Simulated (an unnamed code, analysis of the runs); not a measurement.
# Scatterers in a linear Hf chain

Aim: how strongly do single defects scatter electrons in this chain?

Calculated with the unnamed code; DFT PBE, plane waves, PAW; relaxation of a chain's period, in the first sound run; inputs show where later runs differ.

This is a report of a sequence of runs, with most program output left out.

### 1. Starting point

The cell holds 1 atom: 1 Hf. Cell: a = 7.500 Å, b = 7.500 Å, c = 3.255 Å, α = 90.0°, β = 90.0°, γ = 90.0°. Vacuum lies along a and b. The structure's axis is c.

Structure file:

```cif
data_structure
_symmetry_space_group_name_H-M 'P 1'
_symmetry_Int_Tables_number 1
_cell_length_a 7.5000
_cell_length_b 7.5000
_cell_length_c 3.2550
_cell_angle_alpha 90.000
_cell_angle_beta 90.000
_cell_angle_gamma 90.000
_cell_volume 183.09
loop_
_atom_site_label
_atom_site_type_symbol
_atom_site_fract_x
_atom_site_fract_y
_atom_site_fract_z
_atom_site_occupancy
Hf1 Hf 0.50000 0.50000 0.00000 1
```

### 2. The relaxed wire

Band widths follow the bond lengths, so the chain is relaxed first. The atoms and the third cell vector are free; the box across stays fixed as vacuum. Moments are seeded so that a magnetic state can form if it lies lower. A Fermi-Dirac smearing is set since the result may be a metal. The pressure printed is a third of the stress's trace over the whole box, vacuum included; only the stress along the axis is relaxed.

Input file input.yaml:

```yaml
crystal:
  lattice:
    - [7.5, 0.0, 0.0]
    - [0.0, 7.5, 0.0]
    - [0.0, 0.0, 3.255]
  atoms:
    - { symbol: Hf, position: [0.5, 0.5, 0.0], spin: 1.0 }
magnetization:
  spin_polarized: true
kpoints:
  mp_grid: { grid: [1, 1, 25] }
scf:
  occupations: { method: fermi_dirac, width: 0.05 }
hamiltonian:
  xc: pbe
relax:
  cell: { fix: [a, b, alpha, beta, gamma] }
  max_steps: 60
```

Command:

```
$ dft run input.yaml --threads 4 --pin off --max-ram 8192MiB --backend cpu --events-out ev --progress --plain --runs-dir out
```

Elapsed: 17 s, on 4 threads of Arm Neoverse V2, shared host; peak memory 0.47 GiB.

Relaxation path:

```csv
step,energy less that of the first step (eV),largest force component (eV/Å),pressure (GPa),volume (Å³)
1,0.0000,0.0000,-1.20,183.09
2,-0.1424,0.0000,-0.91,174.23
3,-0.3906,0.0000,-1.54,165.31
4,-0.5873,0.0000,-1.16,156.38
5,-0.6731,0.0000,-0.37,147.45
6,-0.6745,0.0000,-0.23,146.11
7,-0.6745,0.0000,-0.25,146.26
8*,-0.6737,0.0000,-0.25,146.26
```

Relaxation steps marked * repeat the geometry before them on a plane-wave basis chosen anew for their cell, so energy and pressure can jump there.

```csv
cell as run,before,after,change
c (Å),3.255,2.600,-20.1 %
```

The relaxed structure:

```xyz
1
Lattice="7.5000 0.0000 0.0000 0.0000 7.5000 0.0000 0.0000 0.0000 2.6002" Properties=species:S:1:pos:R:3
Hf    3.7500    3.7500    0.0000
```

This step gave:

```yaml
energy_at_zero_smearing: -15717.1660 eV
total_moment: 0.1685 μB
absolute_moment: 0.1694 μB
cell_length_along_the_wire: 2.600 Å
```

The cell's length comes to 2.600 Å with an absolute moment of 0.17 μB a cell. That is -20 % against the start, more than a small adjustment.

The cell shrank by 20.1 % in its periodic edges.

### 3. The wire at its relaxed period

This step: DFT PBE, plane waves, PAW; channels and complex bands of a perfect chain (unnamed code).

At the relaxed period the Bloch states of the perfect chain are found at each energy: those that move forward count the open channels, and those that decay describe how a disturbance dies away inside the wire itself. An energy step of 0.035 eV is under the 0.039 eV that the program asks for its thermal average at 300 K.

input.yaml, the sections that differ from step 2:

```yaml
crystal:
  lattice:
    - [7.5, 0.0, 0.0]
    - [0.0, 7.5, 0.0]
    - [0.0, 0.0, 2.600242519]
  atoms:
    - { symbol: Hf, position: [0.5, 0.5, 0.0], spin: 0.06 }
kpoints:
  mp_grid: { grid: [1, 1, 31] }
output:
  transmission:
    e_range: [-2, 2]
    de: 0.035
    kmesh: [1, 1]
    reduced_basis: true
    leads: [[0, 0]]
# magnetization, scf, hamiltonian: as in step 2
# relax: removed
```

Wall time 24 s (4 threads); peak memory 0.56 GiB.

This step gave:

| Property | Result |
| --- | --- |
| energy at zero smearing | -15717.1676 eV |
| total moment | 0.2151 μB |
| absolute moment | 0.2160 μB |
| channels at the energy nearest the Fermi level, spin up | 5 |
| channels at the energy nearest the Fermi level, spin down | 4 |
| conductance of the lead as this run defines it | 4.487 G₀ |
| band gap | 0 eV |

Open channels of the lead against energy, zero at the Fermi level:

```csv
energy (eV),spin up,spin down
-2.000,1,1
-1.790,1,1
-1.615,1,1
-1.405,3,1
-1.195,3,3
-0.985,4,3
-0.810,4,4
-0.600,4,4
-0.390,4,4
-0.215,4,4
-0.005,5,4
0.205,6,5
0.415,6,6
0.590,6,6
0.800,6,6
1.010,6,6
1.185,4,6
1.395,4,4
1.605,3,4
1.815,3,3
```

Spin up; the slowest values at each energy, most degenerate partners merged, listed up to 1.5 1/Å. Im kz of the slowest decaying states against energy, zero at the Fermi level:

```csv
energy (eV),decay 1 (Å⁻¹),decay 2 (Å⁻¹),decay 3 (Å⁻¹),decay 4 (Å⁻¹)
-2.000,0.320,0.386,0.792,0.846
-1.790,0.253,0.335,0.750,0.806
-1.615,0.178,0.288,0.713,0.772
-1.405,0.223,0.665,0.728,0.995
-1.195,0.133,0.613,0.680,0.964
-0.985,0.555,0.628,0.932,1.05
-0.810,0.500,0.580,0.904,1.03
-0.600,0.424,0.515,0.869,1.00
-0.390,0.328,0.439,0.832,0.976
-0.215,0.215,0.362,0.800,0.952
-0.005,0.235,0.758,0.922,1.14
0.205,0.712,0.891,1.11,1.25
0.415,0.660,0.859,1.09,1.23
0.590,0.611,0.832,1.06,1.21
0.800,0.538,0.797,1.03,1.18
1.010,0.431,0.761,1.01,1.16
1.185,0.267,0.729,0.981,1.14
1.395,0.327,0.689,0.950,1.11
1.605,0.0631,0.352,0.647,0.918
1.815,0.106,0.363,0.601,0.884
```

Spin down; the slowest values at each energy, most degenerate partners merged, listed up to 1.5 1/Å. Im kz of the slowest decaying states against energy, zero at the Fermi level:

```csv
energy (eV),decay 1 (Å⁻¹),decay 2 (Å⁻¹),decay 3 (Å⁻¹),decay 4 (Å⁻¹)
-2.000,0.341,0.415,0.832,0.856
-1.790,0.281,0.366,0.793,0.818
-1.615,0.217,0.322,0.759,0.784
-1.405,0.0870,0.261,0.715,0.741
-1.195,0.187,0.668,0.694,0.980
-0.985,0.0536,0.616,0.643,0.949
-0.810,0.568,0.597,0.922,1.04
-0.600,0.504,0.535,0.888,1.01
-0.390,0.429,0.463,0.852,0.983
-0.215,0.353,0.391,0.820,0.959
-0.005,0.228,0.280,0.780,0.930
0.205,0.0281,0.737,0.899,1.12
0.415,0.688,0.868,1.10,1.23
0.590,0.644,0.840,1.08,1.22
0.800,0.581,0.806,1.05,1.19
1.010,0.498,0.770,1.02,1.17
1.185,0.384,0.739,0.995,1.15
1.395,0.301,0.700,0.964,1.12
1.605,0.339,0.658,0.933,1.10
1.815,0.0696,0.356,0.613,0.900
```

By hand: the program gives 6.1811 × 10^14 S/m² over the cell's cross-section of 56.25 Å² = 5.625 × 10^-19 m², so one cell conducts 3.477 × 10^-4 S. Divided by G0 = 2e²/h = 7.748 × 10^-5 S this is 4.49 G0, a resistance of 2.88 kΩ.

At the computed energy nearest the Fermi level there are 5 spin-up and 4 spin-down channels, and the thermal average gives 4.49 G₀.

### 4. Relaxation of the scattering region, 12 atoms, defect one Hf replaced by Sn

This step: DFT PBE, plane waves, PAW; relaxation of a junction in a chain, ends held (unnamed code).

System of this step: linear Hf chain, one Hf replaced by Sn. The cell holds 12 atoms: 11 Hf and 1 Sn. Cell: a = 7.500 Å, b = 7.500 Å, c = 30.555 Å, α = 90.0°, β = 90.0°, γ = 90.0°. Regions: held atoms, 7 atoms (7 Hf); free atoms, 5 atoms (4 Hf and 1 Sn). Vacuum lies along a and b. The structure's axis is c.

5 atoms at the defect are free to relax, while 7 stay where the perfect chain has them, so that the ends still repeat as a lead.

Input file input.yaml:

```yaml
crystal:
  lattice:
    - [7.5, 0.0, 0.0]
    - [0.0, 7.5, 0.0]
    - [0.0, 0.0, 30.5549102285]
  atoms:
    - { symbol: Hf, position: [0.5, 0.5, 0.0], spin: 0.06 }
    - { symbol: Hf, position: [0.5, 0.5, 0.085100643], spin: 0.06 }
    - { symbol: Hf, position: [0.5, 0.5, 0.170201287], spin: 0.06 }
    - { symbol: Hf, position: [0.5, 0.5, 0.25530193], spin: 0.06 }
    - { symbol: Hf, position: [0.5, 0.5, 0.340402574], spin: 0.06 }
    - { symbol: Hf, position: [0.5, 0.5, 0.425503217], spin: 0.06 }
    - { symbol: Sn, position: [0.5, 0.5, 0.5] }
    - { symbol: Hf, position: [0.5, 0.5, 0.574496783], spin: 0.06 }
    - { symbol: Hf, position: [0.5, 0.5, 0.659597426], spin: 0.06 }
    - { symbol: Hf, position: [0.5, 0.5, 0.74469807], spin: 0.06 }
    - { symbol: Hf, position: [0.5, 0.5, 0.829798713], spin: 0.06 }
    - { symbol: Hf, position: [0.5, 0.5, 0.914899357], spin: 0.06 }
magnetization:
  spin_polarized: true
kpoints:
  mp_grid: { grid: [1, 1, 2] }
scf:
  occupations: { method: fermi_dirac, width: 0.05 }
hamiltonian:
  xc: pbe
relax:
  constraints: [{ sites: [0, 1, 2, 3, 9, 10, 11] }]
  f_tol: 0.03
  max_steps: 40
```

The job ended after 2.7 min (4 threads; peak memory 4.6 GiB).

Step by step:

```csv
step,energy less that of the first step (eV),largest force component (eV/Å)
1,0.0000,8.4746
2,-1.9955,2.1326
3,-2.2842,0.1732
4,-2.2862,0.0040
5,-2.2862,0.0040
```

The run keeps the 16 symmetry operations that it works with, so distortions that break them were not tested.

The atoms that moved most (Å):

```csv
atom,dx,dy,dz,length
Hf8,0.000,0.000,0.316,0.316
Hf6,0.000,0.000,-0.316,0.316
Hf5,0.000,0.000,-0.110,0.110
Hf9,0.000,0.000,0.110,0.110
```

Numbers from this step:

- energy at zero smearing: -178911.3375 eV
- total moment: 2.724 μB
- absolute moment: 2.821 μB

Site moment by atom:

```csv
atom,site moment (μB)
Hf1,0.036
Hf2,0.111
Hf3,0.095
Hf4,0.099
Hf5,0.066
Hf6,0.075
Sn7,-0.003
Hf8,0.075
Hf9,0.066
Hf10,0.099
Hf11,0.095
Hf12,0.111
```

The largest force component on a free atom ends at 0.004 eV/Å, under the limit of 0.03. Sn ends nearest to Hf at 2.59 Å and Hf at 2.59 Å.

### 5. The open system, 12 atoms, defect one Hf replaced by Sn

This step: DFT PBE, plane waves, PAW; transmission of a junction in a chain (unnamed code).

The cell is now read as a scatterer between two semi-infinite leads, named by two sites one period apart. The scattering states in its self-consistent potential are matched to the leads' states at each energy. One point across is taken, as for a wire in vacuum.

Input file input.yaml:

```yaml
crystal:
  lattice:
    - [7.5, 0.0, 0.0]
    - [0.0, 7.5, 0.0]
    - [0.0, 0.0, 30.5549102285]
  atoms:
    - { symbol: Hf, position: [0.5, 0.5, 0.0], spin: 0.06 }
    - { symbol: Hf, position: [0.5, 0.5, 0.085100643], spin: 0.06 }
    - { symbol: Hf, position: [0.5, 0.5, 0.170201287], spin: 0.06 }
    - { symbol: Hf, position: [0.5, 0.5, 0.25530193], spin: 0.06 }
    - { symbol: Hf, position: [0.5, 0.5, 0.3368024325], spin: 0.07 }
    - { symbol: Hf, position: [0.5, 0.5, 0.4151513394], spin: 0.07 }
    - { symbol: Sn, position: [0.5, 0.5, 0.5] }
    - { symbol: Hf, position: [0.5, 0.5, 0.5848486606], spin: 0.07 }
    - { symbol: Hf, position: [0.5, 0.5, 0.6631975675], spin: 0.07 }
    - { symbol: Hf, position: [0.5, 0.5, 0.74469807], spin: 0.06 }
    - { symbol: Hf, position: [0.5, 0.5, 0.829798713], spin: 0.06 }
    - { symbol: Hf, position: [0.5, 0.5, 0.914899357], spin: 0.06 }
magnetization:
  spin_polarized: true
kpoints:
  mp_grid: { grid: [1, 1, 4] }
scf:
  occupations: { method: fermi_dirac, width: 0.05 }
hamiltonian:
  xc: pbe
output:
  transmission:
    e_range: [-2, 2]
    de: 0.035
    kmesh: [1, 1]
    reduced_basis: true
    leads: [[11, 0]]
  dos: { projected: true, e_range: [-4, 3] }
  write_potential: true
  write_density: true
  volumetric_format: npy
  elf: true
```

It took 3.3 min on 4 threads; peak memory 5.5 GiB; 12 min of CPU time.

Numbers from this step:

* energy at zero smearing: -178911.2775 eV
* total moment: 3.520 μB
* absolute moment: 3.553 μB
* transmission at the energy nearest the Fermi level, spin up: 2.654
* transmission at the energy nearest the Fermi level, spin down: 2.745
* step of the lead's Hamiltonian: 78 meV
* conductance of the junction: 2.690 G₀

Table of transmission by energy, zero at the Fermi level:

```csv
energy (eV),spin up,spin down
-2.000,0.999,0.996
-1.895,0.998,0.994
-1.790,0.997,0.993
-1.685,0.998,0.994
-1.615,0.999,0.996
-1.510,0.999,1.000
-1.405,1.21,0.996
-1.335,1.31,0.982
-1.300,1.29,1.30
-1.265,1.24,1.38
-1.195,0.951,1.33
-1.090,0.508,1.14
-0.985,1.48,0.770
-0.915,1.58,0.776
-0.810,1.82,1.20
-0.705,2.10,1.59
-0.600,2.40,1.92
-0.495,2.64,2.26
-0.390,2.79,2.57
-0.285,2.85,2.78
-0.250,2.85,2.81
-0.215,2.85,2.83
-0.180,2.83,2.83
-0.110,2.78,2.81
-0.005,2.65,2.74
0.100,2.47,2.66
0.205,2.25,2.57
0.310,2.05,2.47
0.415,1.87,2.28
0.485,1.77,2.13
0.590,1.63,1.85
0.695,1.44,1.55
0.800,1.16,1.28
0.905,0.849,1.08
1.010,0.669,0.950
1.115,0.535,0.824
1.185,0.506,0.689
1.290,0.489,0.576
1.395,0.492,0.544
1.500,0.543,0.491
1.605,0.909,0.362
1.710,0.932,0.776
1.815,0.926,0.987
1.885,0.922,0.973
```

Open channels of the lead against energy, zero at the Fermi level:

```csv
energy (eV),spin up,spin down
-2.000,1,1
-1.790,1,1
-1.615,1,1
-1.405,3,1
-1.195,3,3
-0.985,4,3
-0.810,4,4
-0.600,4,4
-0.390,4,4
-0.215,4,4
-0.005,5,4
0.205,6,6
0.415,6,6
0.590,6,6
0.800,6,6
1.010,6,6
1.185,4,6
1.395,4,4
1.605,3,4
1.815,3,3
```

Projected DOS an atom over height of the atomic layer and energy from the Fermi level. Layers: Hf Hf Hf Hf Hf Hf Sn Hf Hf Hf Hf Hf (hydrogen named only where alone); broadened by a Gaussian of 0.15 eV, since few k-points sample the long cell.

Ten even steps from '0' (0.10 states/eV) to '9' (4.08 states/eV), each cell a mean:
```
446435053464
465626162656
857727272775
878748384787
797888388879
686776467768
454533433545
423423432432
435424342453
356323232365
663254145236
333585158533
112343134321
000010001000
000000000000
000000000000
000000000000
000000000000
000000000000
001110001110
111100000111
111000000011
```
Columns: height of the atomic layer (Å) from 0 to 28.0; rows upwards: energy from the Fermi level (eV) from -3.98 to 1.47.

Site moment by atom:

```csv
atom,site moment (μB)
Hf1,0.071
Hf2,0.135
Hf3,0.124
Hf4,0.126
Hf5,0.083
Hf6,0.087
Sn7,0.023
Hf8,0.087
Hf9,0.083
Hf10,0.126
Hf11,0.124
Hf12,0.135
```

Spin density in the ca plane at fractional y = 0.500, with atoms of Hf and Sn within 0.2 Å of it.

Ten even steps from '0' (-0.004 e/Å³) to '9' (0.056 e/Å³), each cell a mean:
```
00000000000000000000000000000000000000000000
00000000000000000000000000000000000000000000
00000000000000000000000000000000000000000000
11111111111100000111000000000000111000001111
11111111111111111111110000000011111111111111
21122322222221111222111111111111222111122222
32224553222343211244211111111112343212343322
43236984223575322255211111111112563222576322
33234664222464233333321110001123333332364322
23334376221140146756962101101259657642032122
33334365222241234533642101101236434532143222
43225984223585322255211111111112453223586322
33225764223454222355211111111112453222454322
22223433222222111233211111111111232111222222
11111222111111111111110000000011111111111111
11111111111111111111100000000001111111111111
00000111000000000000000000000000000000000000
00000000000000000000000000000000000000000000
00000000000000000000000000000000000000000000
00000000000000000000000000000000000000000000
```
Columns run along c (16.0 Å, from fractional 0.20 to 0.72 of the cell), rows up along a (7.5 Å). Atoms in or near the plane, at fractional coordinates: Hf at (0.26, 0.50), Hf at (0.34, 0.50), Hf at (0.42, 0.50), Sn at (0.50, 0.50), Hf at (0.58, 0.50), Hf at (0.66, 0.50).

ELF in the ca plane at fractional y = 0.500, with atoms of Hf and Sn within 0.2 Å of it. It is the smooth field of the valence electrons, not physical close to the nuclei.

Ten even steps from '0' (0.00) to '9' (0.84), each cell a mean:
```
00000110000000000000000000000000000000000000
11111111100001111110000000000000011111100001
22222222221111244321000011111000123443111122
34543223443112566531112233332211125665211245
46653235664213688631124555555421125786312466
47752124774112687421135666666641114786211477
36642113663112465311136764457631112574211366
34434653454555444455435643345633554344455444
63358996335999533799744431124537998435899633
73369997336999634899844410013438999526999733
73359997336999634899844420014438998425999633
53446875444787433588635532235535886334787544
35532323553222354222236654446632222464222355
36742113674102577311136765567641113685211377
47753225774213688521135666666531125786311477
45653234553213577531123344444321135776311356
23332223332112355421111122221111124554211233
11111111111011122221000000000000112222110111
00001110000000000110000000000000001000000000
00000000000000000000000000000000000000000000
```
Columns run along c (16.0 Å, from fractional 0.20 to 0.72 of the cell), rows up along a (7.5 Å). Atoms in or near the plane, at fractional coordinates: Hf at (0.26, 0.50), Hf at (0.34, 0.50), Hf at (0.42, 0.50), Sn at (0.50, 0.50), Hf at (0.58, 0.50), Hf at (0.66, 0.50).

Valence density in the ca plane at fractional y = 0.500, with atoms of Hf and Sn within 0.2 Å of it. It is the smooth field of the valence electrons, not physical close to the nuclei.

Ten steps, logarithmic in the rise over the least value, from '0' (0 e/Å³) to '9' (32 e/Å³), each cell a mean:
```
00000000000000000000000000000000000000000000
00000000000000000000000000000000000000000000
00000000000000000000000000000000000000000000
00000000000000000000000000000000000000000000
00000000000000000000000000000000000000000000
00000000000000000000000000000000000000000000
00001110000111000111000011110000111000111000
21113442112343211244211123321112443112343211
42136875224787422577521246642125786323687422
62248996325898523799742257863237997425899622
52247985225898523699631247752126897424798522
31124653113565312466421134431113664212565311
11011221111122111122110111111001221111122111
00000000000000000000000000000000000000000000
00000000000000000000000000000000000000000000
00000000000000000000000000000000000000000000
00000000000000000000000000000000000000000000
00000000000000000000000000000000000000000000
00000000000000000000000000000000000000000000
00000000000000000000000000000000000000000000
```
Columns run along c (16.0 Å, from fractional 0.20 to 0.72 of the cell), rows up along a (7.5 Å). Atoms in or near the plane, at fractional coordinates: Hf at (0.26, 0.50), Hf at (0.34, 0.50), Hf at (0.42, 0.50), Sn at (0.50, 0.50), Hf at (0.58, 0.50), Hf at (0.66, 0.50).

By hand: the program gives 3.7056 × 10^14 S/m² over the cell's cross-section of 56.25 Å² = 5.625 × 10^-19 m², so one cell conducts 2.084 × 10^-4 S. Divided by G0 = 2e²/h = 7.748 × 10^-5 S this is 2.69 G0, a resistance of 4.80 kΩ.

The conductance is 2.69 G₀, with 5 spin-up and 4 spin-down channels open in the lead. The lead's Hamiltonian steps by 78.0 meV, which the program calls too much for a lead. The largest term of the program's error estimate is 7 %.

### 6. Conductance and thermopower from T(E), 12 atoms

This step: Landauer integrals over the computed T(E), interpolated linearly between its energies (analysis of the runs above).

Conductance and thermopower are moments of T(E) over the thermal window; sliding the window along E stands for a gate that leaves T(E) rigid.

This step gave:

* conductance at 300 K, interpolated from T(E): 2.690 G₀
* thermopower at 300 K: 3.101 μV/K
* Lorenz number over L0: 0.9949
* spin polarisation of the transmission: -1.758 %

T(E) held rigid; rough near sharp steps of T(E). The conductance at 300 K by shift of the leads' level:

shift of the leads' level (eV), conductance at 300 K (G₀) and a bar from the least value:
```
     -1.6       1.00 ######
     -1.4       1.09 #######
     -1.2       1.13 ########
     -1.0       1.09 #######
     -0.8       1.54 #############
     -0.6       2.16 #####################
     -0.4       2.65 ############################
     -0.2       2.83 ##############################
      0.0       2.69 ############################
      0.2       2.42 #########################
      0.4       2.10 #####################
      0.6       1.72 ################
      0.8       1.22 #########
      1.0       0.83 ####
      1.2       0.59 #
      1.4       0.52 
      1.6       0.59 #
```

T(E) held rigid; rough near sharp steps of T(E). Thermopower at 300 K against shift of the leads' level:

```csv
shift of the leads' level (eV),thermopower at 300 K (μV/K)
-1.65,-0.142
-1.55,-0.543
-1.45,-6.32
-1.40,-8.88
-1.30,-4.78
-1.20,15.5
-1.10,3.93
-1.05,-15.8
-0.95,-9.44
-0.85,-16.0
-0.75,-13.7
-0.65,-10.8
-0.60,-9.71
-0.50,-7.58
-0.40,-5.07
-0.30,-2.33
-0.20,0.112
-0.15,1.09
-0.05,2.56
0.05,3.56
0.15,4.21
0.20,4.34
0.30,5.13
0.40,6.10
0.50,7.34
0.60,9.40
0.65,10.8
0.75,14.0
0.85,15.7
0.95,12.9
1.05,10.7
1.10,13.8
1.20,11.9
1.30,3.47
1.40,0.927
1.45,-0.716
1.55,-8.90
1.65,-18.0
```

The two levels move by half the bias each and T(E) is held rigid. Table of current from the zero-bias T(E) by bias:

```csv
bias (V),current from the zero-bias T(E) (μA)
0.000,0
0.100,20.8
0.200,41.6
0.300,62.2
0.400,82.7
0.500,103
0.600,123
0.700,142
0.800,161
0.900,179
1.000,196
1.100,212
1.200,228
1.300,242
1.400,256
1.500,268
1.600,280
1.700,290
1.800,299
1.900,307
2.000,315
```

By hand, Mott's formula: S = −(π²k²T/3e) d ln T/dE, and π²k²T/3e = 7.33 μV/K × eV at 300 K. The computed T is 5.54 at -0.075 eV and 5.22 at +0.065 eV (both spins added), so d ln T/dE ≈ -0.423 per eV and S ≈ 3.10 μV/K, against 3.10 from the integrals.

The thermopower is 3.10 μV/K. The Lorenz ratio is 0.99, where the Wiedemann-Franz law gives 1. Moving the level by up to 0.1 eV either way gives 1.9 to 3.9 μV/K.

[end of part 1 of 3]

[Logs are printed without paths, hosts, clocks, repeated set-up lines and the standing remarks that a program may print on its own settings, such as how far it seeks lower states.]

[Hosts, paths, dates, database ids (printed as entryN), source tags and the programs' standing remarks are cut or masked in the printed files.]
